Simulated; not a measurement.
**W2CF2 monolayer: phonons and vibrational spectra**

Task: relax W2CF2 monolayer, then find its harmonic phonons.

Method: DFT PBE, scalar-relativistic, plane waves, PAW; PAW set soft_1.

Report form: the programs' logs are mostly left out.

### Step 1. Starting point

The cell holds 5 atoms: 1 C, 2 W and 2 F. Its edges and angles: a = 2.900 Å, b = 2.900 Å, c = 20.000 Å, α = 90.0°, β = 90.0°, γ = 120.0°. Vacuum lies along c.

### Step 2. Coarse relaxation

The start is far from rest, so a relaxation with loose tolerances brings it close first.

The program solves this slab on a cell height of its own, 33.2 Å, in place of the one typed.

input.yaml

```yaml
crystal:
  lattice:
    - [2.9, 0.0, 0.0]
    - [-1.45, 2.51147, 0.0]
    - [0.0, 0.0, 20.0]
  atoms:
    - { symbol: C, position: [0.0, 0.0, 0.5] }
    - { symbol: W, position: [0.333333, 0.666667, 0.56] }
    - { symbol: W, position: [0.666667, 0.333333, 0.44] }
    - { symbol: F, position: [0.666667, 0.333333, 0.6175] }
    - { symbol: F, position: [0.333333, 0.666667, 0.3825] }
  periodic: [true, true, false]
kpoints:
  mp_grid: { grid: [9, 9, 1] }
hamiltonian:
  xc: pbe
  pseudopotentials: { kind: paw, paw: { folder: soft_1 } }
scf:
  occupations: { method: gaussian, width: 0.1 }
output:
  forces: true
  stress: true
  eigenvalues: true
relax:
  adjacent_minimum: "off"
  f_tol: 0.05
  max_steps: 80
  cell: { stress_2d_tol: 0.02 }
```

Command:

```
> dft run input.yaml --threads 4 --pin off --max-ram 16384MiB --backend cpu --events-out ev --progress --plain --runs-dir out
```

It took 27 s on 4 threads of Arm Neoverse N1, shared host; peak memory 0.57 GiB.

The run ended with an error before the relaxation met all its tests.

The program's message: “this geometry's ions and any external_charges that add to its thickness leave 10.45 Å inside the cut of a slab, less than keeps its energies, forces and levels apart from the length of the vector that …”

### Step 3. Bringing the structure to rest

The cell and atoms are relaxed, since residual forces and stress would shift the frequencies.

The program solves this slab on a cell height of its own, 35.7 Å, in place of the one typed.

input.yaml

```yaml
crystal:
  lattice:
    - [2.8650772766, 0.0, 0.0]
    - [-1.4325386383, 2.4812297053, 0.0]
    - [0.0, 0.0, 33.2]
  atoms:
    - { symbol: C, position: [0.0, 0.0, 0.3012048193] }
    - { symbol: W, position: [0.3333333333, 0.6666666667, 0.3423521432] }
    - { symbol: W, position: [0.6666666667, 0.3333333333, 0.2600574954] }
    - { symbol: F, position: [0.6666666667, 0.3333333333, 0.3904487921] }
    - { symbol: F, position: [0.3333333333, 0.6666666667, 0.2119608465] }
  periodic: [true, true, false]
kpoints:
  mp_grid: { grid: [15, 15, 1] }
hamiltonian:
  xc: pbe
  pseudopotentials: { kind: paw, paw: { folder: soft_1 } }
scf:
  occupations: { method: gaussian, width: 0.1 }
output:
  forces: true
  stress: true
  eigenvalues: true
  write_density: true
  write_potential: true
  elf: true
  volumetric_format: npy
relax:
  adjacent_minimum: "off"
  f_tol: 0.005
  max_steps: 80
  cell: { stress_2d_tol: 0.02 }
```

Run time: 57 s. Hardware: 4 threads; peak memory 0.65 GiB.

Step by step:

```
step  energy less that of the first step (eV)  largest force component (eV/Å)  volume (Å³)
   1                                   0.0000                          0.4116       253.44
   2                                  -0.0110                          0.0153       250.99
   3                                  -0.0109                          0.0075       251.20
   4                                  -0.0110                          0.0010       251.12
  5*                                  -0.0099                          0.0010       251.12
   6                                  -0.0100                          0.0008       251.09
  7*                                  -0.0099                          0.0008       251.09
```

Relaxation steps marked * repeat the geometry before them on a plane-wave basis chosen anew for their cell, so energy and pressure can jump there.

Forces are held to the 12 operations that the run works with; a distortion that breaks them can't arise in this run.

```
cell as run  before  after  change
      a (Å)   2.865  2.852  -0.5 %
      b (Å)   2.865  2.852  -0.5 %
```

The atoms that moved most (Å, along periodic axes as changes of fractional coordinates times the final cell, across vacuum about the mean position):

```
atom     dx     dy      dz  length
  W2  0.000  0.000   0.020   0.020
  W3  0.000  0.000  -0.020   0.020
```

The relaxed structure:

```xyz
5
Lattice="2.8517 0.0000 0.0000 -1.4259 2.4697 0.0000 0.0000 0.0000 35.6516" Properties=species:S:1:pos:R:3
C     0.0000    0.0000   10.0000
W     0.0000    1.6464   11.3859
W     1.4259    0.8232    8.6141
F     1.4259    0.8232   12.9654
F     0.0000    1.6464    7.0346
```

This step gave:

* gap on the k-mesh: 0 eV
* area per atom: 1.409 Å²

Electrostatic potential energy in the ac plane at fractional y = 0.333, with atoms of W and F within 0.2 Å of it. With pseudopotentials it is smooth inside the atoms' cores, unlike the true potential.

Values in eV, 24 rows by 15 columns, each cell a mean:
```
  0   0   0   0   0   0   0   0   0   0   0   0   0   0   0
  0   0   0   0   0   0   0   0   0   0   0   0   0   0   0
  0   0   0   0   0   0   0   0   0   0   0   0   0   0   0
  0   0   0   0   0   0   0   0   0   0   0   0   0   0   0
  0   0   0   0   0   0   0   0   0   0   0   0   0   0   0
  0   0   0   0   0   0   0   0   0   0   0   0   0   0   0
  0   0   0   0   0   0   0   0   0   0   0   0   0   0   0
  0   0   0   0   0   0   0   0   0   0   0   0   0   0   0
  0   0   0   0   0   0   0   0   0   0   0   0   0   0   0
  0   0   0   0   0   0   0   0   0   0   0   0   0   0   0
  0   0   0   0   0   0   0   0   0   0   0   0   0   0   0
  0   0   0   0   0   0   0   0   0   0   0   0   0   0   0
  0   0   0   0   0   0   0   0   0   0   0   0   0   0   0
  0   0   0   0   0   0   0   0   0   0   0   0   0   0   0
 -1   0   0   0   0  -1  -1  -3  -7  -9  -9  -9  -7  -3  -1
 -8  -9 -10 -10  -9  -8  -9 -19 -25 -26 -26 -26 -25 -19  -9
-18 -23 -26 -26 -23 -18 -13 -10  -8  -6  -6  -7  -8 -10 -13
-12 -10  -9  -9 -10 -12 -17 -20 -22 -23 -23 -23 -22 -20 -17
-16 -10  -8  -8 -10 -17 -25 -28 -30 -31 -32 -31 -30 -28 -25
 -2  -2  -2  -2  -2  -2  -2  -2  -3  -3  -3  -3  -3  -2  -2
  0   0   0   0   0   0   0   0   0   0   0   0   0   0   0
  0   0   0   0   0   0   0   0   0   0   0   0   0   0   0
  0   0   0   0   0   0   0   0   0   0   0   0   0   0   0
  0   0   0   0   0   0   0   0   0   0   0   0   0   0   0
```
Columns run along a (2.9 Å; values clipped at the 3rd and 97th percentile), rows up along c (35.7 Å). Atoms in or near the plane, at fractional coordinates: W at (0.67, 0.24), F at (0.67, 0.36).

ELF in the ac plane at fractional y = 0.333, with atoms of W and F within 0.2 Å of it. It is the smooth field of the valence electrons, not physical close to the nuclei.

Ten even steps from '_' (0.00) to '@' (0.60), each cell a mean:
```
______________________________
______________________________
______________________________
______________________________
______________________________
______________________________
______________________________
______________________________
______________________________
______________________________
______________________________
______________________________
______________________________
______________________________
::________::==**##%%%%%%##**==
==::::::::==##@@@@@@%%@@@@@@##
++********++==================
##%%@@@@%%##******************
----====----++####******####++
++##%%%%##++--..__________..::
______________________________
______________________________
______________________________
______________________________
```
Columns run along a (2.9 Å), rows up along c (35.7 Å). Atoms in or near the plane, at fractional coordinates: W at (0.67, 0.24), F at (0.67, 0.36).

Valence density in the ac plane at fractional y = 0.333, with atoms of W and F within 0.2 Å of it. It is the smooth field of the valence electrons, not physical close to the nuclei.

Ten steps, logarithmic in the rise over the least value, from '_' (0.00 × 1e0 e/Å³) to '@' (6.30 × 1e0 e/Å³), each cell a mean:
```
______________________________
______________________________
______________________________
______________________________
______________________________
______________________________
______________________________
______________________________
______________________________
______________________________
______________________________
______________________________
______________________________
______________________________
..________..::--==******==--::
------------==**%%@@@@@@%%**==
++++****++++====----------====
============++**##########**++
====----====**##%%%%%%%%%%##**
::--------::::..............::
______________________________
______________________________
______________________________
______________________________
```
Columns run along a (2.9 Å), rows up along c (35.7 Å). Atoms in or near the plane, at fractional coordinates: W at (0.67, 0.24), F at (0.67, 0.36).

### Step 4. Relaxing to small forces for the phonons

Phonons need a cell at rest on their own settings, so the relaxation is repeated with tight tolerances on forces and stress on the k mesh and occupations of the first response run.

input.yaml, the sections that differ from step 3:

```yaml
crystal:
  lattice:
    - [2.8517121868, 0.0, 0.0]
    - [-1.4258560934, 2.469655198, 0.0]
    - [0.0, 0.0, 35.6515995878]
  atoms:
    - { symbol: C, position: [0.0, 0.0, 0.2804923234] }
    - { symbol: W, position: [0.3333333333, 0.6666666667, 0.3193659121] }
    - { symbol: W, position: [0.6666666667, 0.3333333333, 0.2416187347] }
    - { symbol: F, position: [0.6666666667, 0.3333333333, 0.3636682571] }
    - { symbol: F, position: [0.3333333333, 0.6666666667, 0.1973163897] }
  periodic: [true, true, false]
kpoints:
  mp_grid: { grid: [18, 18, 1] }
scf:
  occupations: { method: methfessel_paxton, width: 0.2 }
relax:
  adjacent_minimum: "off"
  f_tol: 0.001
  max_steps: 60
  cell: { stress_2d_tol: 0.002 }
# hamiltonian, output: as in step 3
```

Run time: 81 s. Hardware: 4 threads; peak memory 0.69 GiB; 5.2 min of CPU time.

Step by step:

```
step  energy less that of the first step (eV)  largest force component (eV/Å)  volume (Å³)
   1                                   0.0000                          0.0419       251.09
   2                                  -0.0009                          0.0345       250.15
   3                                  -0.0008                          0.0053       250.40
   4                                  -0.0009                          0.0012       250.35
   5                                  -0.0009                          0.0000       250.33
  6*                                  -0.0005                          0.0000       250.33
   7                                  -0.0005                          0.0000       250.31
  8*                                  -0.0005                          0.0000       250.31
```

Relaxation steps marked * repeat the geometry before them on a plane-wave basis chosen anew for their cell, so energy and pressure can jump there.

Forces are held to the 12 operations that the run works with; a distortion that breaks them can't arise in this run.

| cell as run | before | after | change |
| --- | --- | --- | --- |
| a (Å) | 2.852 | 2.847 | -0.2 % |
| b (Å) | 2.852 | 2.847 | -0.2 % |

Final coordinates:

```cif
data_structure
_symmetry_space_group_name_H-M 'P 1'
_symmetry_Int_Tables_number 1
_cell_length_a 2.8473
_cell_length_b 2.8473
_cell_length_c 35.6516
_cell_angle_alpha 90.000
_cell_angle_beta 90.000
_cell_angle_gamma 120.000
_cell_volume 250.31
loop_
_atom_site_label
_atom_site_type_symbol
_atom_site_fract_x
_atom_site_fract_y
_atom_site_fract_z
_atom_site_occupancy
C1 C 0.00000 0.00000 0.28049 1
W2 W 0.33333 0.66667 0.31955 1
W3 W 0.66667 0.33333 0.24144 1
F4 F 0.66667 0.33333 0.36390 1
F5 F 0.33333 0.66667 0.19709 1
```

This step gave:

| Quantity | Value |
| --- | --- |
| area per atom | 1.404 Å² |

Valence density in the ac plane at fractional y = 0.333, with atoms of W and F within 0.2 Å of it. It is the smooth field of the valence electrons, not physical close to the nuclei.

Values in units of 1e0 e/Å³, 24 rows by 15 columns, each cell a mean:
```
0.0 0.0 0.0 0.0 0.0 0.0 0.0 0.0 0.0 0.0 0.0 0.0 0.0 0.0 0.0
0.0 0.0 0.0 0.0 0.0 0.0 0.0 0.0 0.0 0.0 0.0 0.0 0.0 0.0 0.0
0.0 0.0 0.0 0.0 0.0 0.0 0.0 0.0 0.0 0.0 0.0 0.0 0.0 0.0 0.0
0.0 0.0 0.0 0.0 0.0 0.0 0.0 0.0 0.0 0.0 0.0 0.0 0.0 0.0 0.0
0.0 0.0 0.0 0.0 0.0 0.0 0.0 0.0 0.0 0.0 0.0 0.0 0.0 0.0 0.0
0.0 0.0 0.0 0.0 0.0 0.0 0.0 0.0 0.0 0.0 0.0 0.0 0.0 0.0 0.0
0.0 0.0 0.0 0.0 0.0 0.0 0.0 0.0 0.0 0.0 0.0 0.0 0.0 0.0 0.0
0.0 0.0 0.0 0.0 0.0 0.0 0.0 0.0 0.0 0.0 0.0 0.0 0.0 0.0 0.0
0.0 0.0 0.0 0.0 0.0 0.0 0.0 0.0 0.0 0.0 0.0 0.0 0.0 0.0 0.0
0.0 0.0 0.0 0.0 0.0 0.0 0.0 0.0 0.0 0.0 0.0 0.0 0.0 0.0 0.0
0.0 0.0 0.0 0.0 0.0 0.0 0.0 0.0 0.0 0.0 0.0 0.0 0.0 0.0 0.0
0.0 0.0 0.0 0.0 0.0 0.0 0.0 0.0 0.0 0.0 0.0 0.0 0.0 0.0 0.0
0.0 0.0 0.0 0.0 0.0 0.0 0.0 0.0 0.0 0.0 0.0 0.0 0.0 0.0 0.0
0.0 0.0 0.0 0.0 0.0 0.0 0.0 0.0 0.0 0.0 0.0 0.0 0.0 0.0 0.0
0.1 0.0 0.0 0.0 0.0 0.1 0.1 0.3 0.6 1.0 1.2 1.0 0.6 0.3 0.1
0.3 0.3 0.3 0.3 0.3 0.3 0.5 1.2 2.9 5.2 6.2 5.2 2.9 1.2 0.5
0.7 0.9 1.0 1.0 0.9 0.7 0.5 0.4 0.3 0.3 0.2 0.3 0.3 0.4 0.5
0.5 0.5 0.5 0.5 0.5 0.5 0.7 1.1 1.6 1.9 2.0 1.9 1.6 1.1 0.7
0.5 0.4 0.3 0.3 0.4 0.5 1.0 2.0 3.0 3.4 3.4 3.4 3.0 2.0 1.0
0.2 0.2 0.3 0.3 0.2 0.2 0.1 0.1 0.1 0.0 0.0 0.0 0.1 0.1 0.1
0.0 0.0 0.0 0.0 0.0 0.0 0.0 0.0 0.0 0.0 0.0 0.0 0.0 0.0 0.0
0.0 0.0 0.0 0.0 0.0 0.0 0.0 0.0 0.0 0.0 0.0 0.0 0.0 0.0 0.0
0.0 0.0 0.0 0.0 0.0 0.0 0.0 0.0 0.0 0.0 0.0 0.0 0.0 0.0 0.0
0.0 0.0 0.0 0.0 0.0 0.0 0.0 0.0 0.0 0.0 0.0 0.0 0.0 0.0 0.0
```
Columns run along a (2.8 Å), rows up along c (35.7 Å). Atoms in or near the plane, at fractional coordinates: W at (0.67, 0.24), F at (0.67, 0.36).

Electrostatic potential energy in the ac plane at fractional y = 0.333, with atoms of W and F within 0.2 Å of it. With pseudopotentials it is smooth inside the atoms' cores, unlike the true potential.

Ten even steps from '_' (-32 eV) to '@' (0 eV), each cell a mean:
```
@@@@@@@@@@@@@@@@@@@@@@@@@@@@@@
@@@@@@@@@@@@@@@@@@@@@@@@@@@@@@
@@@@@@@@@@@@@@@@@@@@@@@@@@@@@@
@@@@@@@@@@@@@@@@@@@@@@@@@@@@@@
@@@@@@@@@@@@@@@@@@@@@@@@@@@@@@
@@@@@@@@@@@@@@@@@@@@@@@@@@@@@@
@@@@@@@@@@@@@@@@@@@@@@@@@@@@@@
@@@@@@@@@@@@@@@@@@@@@@@@@@@@@@
@@@@@@@@@@@@@@@@@@@@@@@@@@@@@@
@@@@@@@@@@@@@@@@@@@@@@@@@@@@@@
@@@@@@@@@@@@@@@@@@@@@@@@@@@@@@
@@@@@@@@@@@@@@@@@@@@@@@@@@@@@@
@@@@@@@@@@@@@@@@@@@@@@@@@@@@@@
@@@@@@@@@@@@@@@@@@@@@@@@@@@@@@
@@@@@@@@@@@@@@@@##########@@@@
####****######==::......::==##
==::....::==++**####%%####**++
****####****==----::::::----==
==**####**==::..__________..::
@@@@@@@@@@@@@@@@@@@@@@@@@@@@@@
@@@@@@@@@@@@@@@@@@@@@@@@@@@@@@
@@@@@@@@@@@@@@@@@@@@@@@@@@@@@@
@@@@@@@@@@@@@@@@@@@@@@@@@@@@@@
@@@@@@@@@@@@@@@@@@@@@@@@@@@@@@
```
Columns run along a (2.8 Å; values clipped at the 3rd and 97th percentile), rows up along c (35.7 Å). Atoms in or near the plane, at fractional coordinates: W at (0.67, 0.24), F at (0.67, 0.36).

ELF in the ac plane at fractional y = 0.333, with atoms of W and F within 0.2 Å of it. It is the smooth field of the valence electrons, not physical close to the nuclei.

Ten even steps from '0' (0.00) to '9' (0.60), each cell a mean:
```
000000000000000
000000000000000
000000000000000
000000000000000
000000000000000
000000000000000
000000000000000
000000000000000
000000000000000
000000000000000
000000000000000
000000000000000
000000000000000
000000000000000
200002467888764
422224799989997
566665444444444
789987666666666
334433578666875
578875310000013
000000000000000
000000000000000
000000000000000
000000000000000
```
Columns run along a (2.8 Å), rows up along c (35.7 Å). Atoms in or near the plane, at fractional coordinates: W at (0.67, 0.24), F at (0.67, 0.36).

The largest force component left is 0.035 meV/Å, within the tolerances set.

### Step 5. Linear response at the zone centre

The zone centre comes first: it holds the modes that light can see, as far as symmetry allows. No field response is asked, since the mesh shows no gap.

input.yaml, the sections that differ from step 4:

```yaml
crystal:
  lattice:
    - [2.8473259017, 0.0, 0.0]
    - [-1.4236629509, 2.4658565637, 0.0]
    - [0.0, 0.0, 35.6515995878]
  atoms:
    - { symbol: C, position: [0.0, 0.0, 0.2804923234] }
    - { symbol: W, position: [0.3333333333, 0.6666666667, 0.3195454898] }
    - { symbol: W, position: [0.6666666667, 0.3333333333, 0.241439157] }
    - { symbol: F, position: [0.6666666667, 0.3333333333, 0.3638973824] }
    - { symbol: F, position: [0.3333333333, 0.6666666667, 0.1970872644] }
  periodic: [true, true, false]
output:
  eigenvalues: true
phonons:
  method: dfpt
# kpoints, hamiltonian, scf: as in step 4
# relax: removed
```

The job ended after 7.5 min (4 threads; peak memory 2.2 GiB; 29 min of CPU time).

Numbers from this step:

| Property | Result |
| --- | --- |
| sum-rule residual before enforcement | 4.28e-5 eV/Å² |
| point group | -3m |
| highest optical mode at the zone centre (no LO-TO term) | 700.5 cm⁻¹ |
| lowest optical zone-centre mode | -79.69 cm⁻¹ |

Patterns of degenerate modes are one choice out of their space. Modes at Γ, with each element's share of the kinetic energy (negative means imaginary):

| mode | frequency (cm⁻¹) | symmetry | C % | W % | F % |
| --- | --- | --- | --- | --- | --- |
| 1 | -79.7 | Eu | 3 | 11 | 87 |
| 2 | -79.7 | Eu | 3 | 11 | 87 |
| 3 | 0.0 | acoustic | 3 | 88 | 9 |
| 4 | 0.0 | acoustic | 3 | 88 | 9 |
| 5 | 0.0 | acoustic | 3 | 88 | 9 |
| 6 | 76.3 | Eg | 0 | 75 | 25 |
| 7 | 76.3 | Eg | 0 | 75 | 25 |
| 8 | 101.2 | Eg | 0 | 25 | 75 |
| 9 | 101.2 | Eg | 0 | 25 | 75 |
| 10 | 147.1 | A1g | 0 | 91 | 9 |
| 11 | 439.2 | A1g | 0 | 9 | 91 |
| 12 | 446.9 | A2u | 0 | 9 | 91 |
| 13 | 515.0 | Eu | 95 | 1 | 4 |
| 14 | 515.0 | Eu | 95 | 1 | 4 |
| 15 | 700.5 | A2u | 97 | 3 | 0 |

Displacements in mode 2 (-79.7 cm⁻¹), the largest set to 1:
```
C1  -0.14  0.31  0.00
W2   0.05 -0.11  0.00
W3   0.05 -0.11  0.00
F4  -0.47  1.00  0.00
F5  -0.47  1.00  0.00
```

Displacements in mode 11 (439.2 cm⁻¹), the largest set to 1:
```
C1   0.00  0.00  0.00
W2   0.00  0.00 -0.10
W3   0.00  0.00  0.10
F4   0.00  0.00  1.00
F5   0.00  0.00 -1.00
```

Before it was imposed, the acoustic sum rule was missed by 4.3e-5 eV/Å². Small misses are needed for a sound result but don't prove that mesh and cutoff are converged. The lowest optical mode is imaginary, 79.7i cm⁻¹, so the energy falls along it.

(Continued in part 2 of 2.)

[Logs are printed without paths, hosts, clocks, repeated set-up lines and the standing remarks that a program may print on its own settings, such as how far it seeks lower states.]

[Hosts, paths, dates, database ids (printed as entryN), source tags and the programs' standing remarks are cut or masked in the printed files.]
